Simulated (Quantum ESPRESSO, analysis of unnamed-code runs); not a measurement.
Computed results, one entry a study.

Vibrations at Na_K in KCl (Fm-3m) from displaced atoms (Quantum ESPRESSO). The cell holds 64 atoms: 31 K, 32 Cl and 1 Na. Cell: a = 12.704 Å, b = 12.704 Å, c = 12.704 Å, α = 90.0°, β = 90.0°, γ = 90.0°. It derives from KCl. Nearest the centre at fractional (0.500, 0.500, 0.500): Na57 at 0.02 Å, Cl62 at 3.02 Å, Cl63 at 3.03 Å, Cl53 at 3.03 Å, Cl31 at 3.03 Å, Cl46 at 3.04 Å, Cl61 at 3.05 Å, K50 at 4.45 Å. The calculation used Quantum ESPRESSO plane-wave DFT, PBE, GBRV 1.5 PBE potentials; relaxation of all atoms of a defect supercell at fixed charge in a uniform background (and 2 further levels or steps) in Quantum ESPRESSO 7.5 and analysis of the unnamed code runs 0.2.0, with cutoff 612.256 eV, 264 bands, valence K: 9.0, Cl: 7.0, Na: 9.0 e, potential kinds K: us, Cl: us, Na: us in one of its runs. The atoms displaced is 7. The highest modes are 136 (3 modes), 130 (3 modes), 119 (3 modes), 117 cm⁻¹. The highest mode lies on are 6 Cl atoms, share 0.82. It took 43 runs, 2.8 h in all on 4 MPI ranks of Arm Neoverse V1, shared host (the runs of this entry). The highest mode lies at 136 cm⁻¹, with a share of 0.82 on 6 Cl atoms. In the relaxed cell the nearest neighbours of Na57 are Cl62 at 3.01 Å, Cl31 at 3.02 Å and Cl53 at 3.03 Å. The program's warnings: negative rho. Limits: harmonic modes at zero temperature, one cell at the zone centre, and PBE's own bond lengths, which move frequencies by a few per cent; hydrogen in a bridge or a short hydrogen bond is strongly anharmonic, and modes on the outer displaced atoms depend on the cut.

[Hosts, paths, dates, database ids (printed as entryN), source tags and the programs' standing remarks are cut or masked in the printed files.]
